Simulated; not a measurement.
Computed results, one entry a study. Some values are withheld and marked by numbers in brackets.

```cif
data_vicl
_symmetry_space_group_name_H-M 'P 1'
_symmetry_Int_Tables_number 1
_cell_length_a 3.9206
_cell_length_b 3.9206
_cell_length_c 27.2203
_cell_angle_alpha 90.000
_cell_angle_beta 90.000
_cell_angle_gamma 120.000
_cell_volume 362.35
loop_
_atom_site_label
_atom_site_type_symbol
_atom_site_fract_x
_atom_site_fract_y
_atom_site_fract_z
_atom_site_occupancy
I1 I 0.66667 0.33333 0.33064 1
V2 V 0.00000 0.00000 0.39455 1
Cl3 Cl 0.33333 0.66667 0.44088 1
I4 I 0.66667 0.33333 0.55879 1
V5 V 0.00000 0.00000 0.62252 1
Cl6 Cl 0.33333 0.66667 0.66936 1
_calc_subject '1T-VClI bilayer (AA) in a perpendicular field'
_calc_method 'plane-wave DFT, PBE+U-D3(BJ), built-in PAW (and 2 further levels or steps)'
_calc_program 'unnamed code'
_calc_settings_of_one_run 'cutoff 420 eV, 12×12×1 k-mesh, smearing width 0.02585 eV, collinear spin, 2 layers, stack 1T-VClI bilayer (AA), Hubbard terms V d U_eff 4 eV, starting moments -0.04 2.59 -0.01 0.04 -2.59 0.02 μB'
_calc_cost '10 runs, 21 min in all on 8 threads of Arm Neoverse N1, shared host (the runs of this entry)'
_calc_notes 'The program’s warnings: xc potential rough in thin density. Semilocal functionals give gaps that are too small, and excitons are not included. Spin-orbit coupling is left out, which matters for the bands of elements this heavy.'
_calc_gap_without_field '3.02 eV'
_calc_ionisation_energy_upper_face '6.54 eV'
_calc_electron_affinity_upper_face '3.52 eV'
_calc_step_between_the_vacuum_levels '[1]'
_calc_equivalent_conductor_thickness_atoms_held '8.97 Å'
_calc_equivalent_conductor_thickness_atoms_relaxed '9.35 Å'
```

Fill in the bracketed values.

[1] step between the vacuum levels (1T-VClI bilayer, AA): 0.790 eV. The two faces differ: the vacuum level above lies 0.79 eV higher than the one below.

[Logs are printed without paths, hosts, clocks, repeated set-up lines and the standing remarks that a program may print on its own settings, such as how far it seeks lower states.]

[Hosts, paths, dates, database ids (printed as entryN), source tags and the programs' standing remarks are cut or masked in the printed files.]

[Maps of the electrostatic potential energy from the program leave out the sawtooth potential of an applied field or a dipole correction, so their vacuum need not be flat; planar profiles and work functions include it.]
